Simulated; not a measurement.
**What do other settings change for (9,0) carbon nanotube in a second wall (216 atoms)?**

The cell holds 216 atoms: 216 C. Cell: a = 24.095 Å, b = 24.095 Å, c = 8.522 Å, α = 90.0°, β = 90.0°, γ = 90.0°. It derives from C (graphene). Graphene sheet (a = 2.46 Å) rolled into a (9,0) tube of diameter 7.05 Å inside an (18, 0) tube, 2 periods, 10 Å of vacuum; then minimised and run for 3 ps at 300 K (NVT) with a classical potential, last frame taken. Regions: inner wall, 72 atoms (72 C); outer wall, 144 atoms (144 C). Vacuum lies along a and b. The structure repeats along c.

Geometry: as built.

Reference run: Kohn-Sham DFT, PBE+D4, PAW (set soft_2), plane waves, cutoff 420 eV, k-mesh 1×1×2, fermi-dirac smearing of 0.025 eV.

- r.m.s. force component: 1.057 eV/Å
- SCF cycles: 12
- time: 7.8 min on 8 threads of Arm Neoverse V2, shared host

Q: Estimate how much each variant changes the results, and its time and memory.
- cutoff 300 eV
- k-mesh 1×1×3
- dispersion D3(BJ)
- cutoff 350 eV
- support functions high
- Γ point alone
- support functions medium

Each row is set against the plane-wave reference (Kohn-Sham DFT, PBE+D4, PAW (set soft_2), plane waves; r.m.s. force component 1.06 eV/Å). Energies are set beside the reference only for runs with its functional, potentials and electron count. Times are for 8 threads of Arm Neoverse V2, shared host. The reference's time includes the DOS and grids, which some other runs skip.

| run | Δ force, r.m.s. (meV/Å) | share of r.m.s. force (%) | Δ energy (meV/atom) | cycles | time | host memory (GiB) |
| --- | --- | --- | --- | --- | --- | --- |
| reference | - | - | - | 12 | 7.8 min | 15 |
| cutoff 300 eV | 36.4 | 3.45 | 125 | 12 | 3.5 min | 11 |
| k-mesh 1×1×3 | 61.1 | 5.78 | -5.33 | 11 | 9.9 min | 13 |
| dispersion D3(BJ) | 21.2 | 2.01 | - | 12 | 7.4 min | 15 |
| cutoff 350 eV | 9.04 | 0.855 | 26.3 | 12 | 4.4 min | 12 |
| support functions high | 0.518 | 0.049 | -3.64 | 25 | 12 min | 13 |
| Γ point alone | 354 | 33.5 | 54.6 | 15 | 2 min | 7.1 |
| support functions medium | 0.759 | 0.0718 | -3.67 | 17 | 3.4 min | 6.7 |

The change to dispersion D3(BJ) moves the forces by 21 meV/Å r.m.s. (2.0 %). Among numerical settings the force difference runs from 0.52 meV/Å (support functions high) to 354 meV/Å (Γ point alone). The tighter setting k-mesh 1×1×3 moves forces by 5.8 %, so the reference isn't converged in that respect. Differences between support functions and plane waves include what basis error the plane-wave run still has. 

[Hosts, paths, dates, database ids (printed as entryN), source tags and the programs' standing remarks are cut or masked in the printed files.]
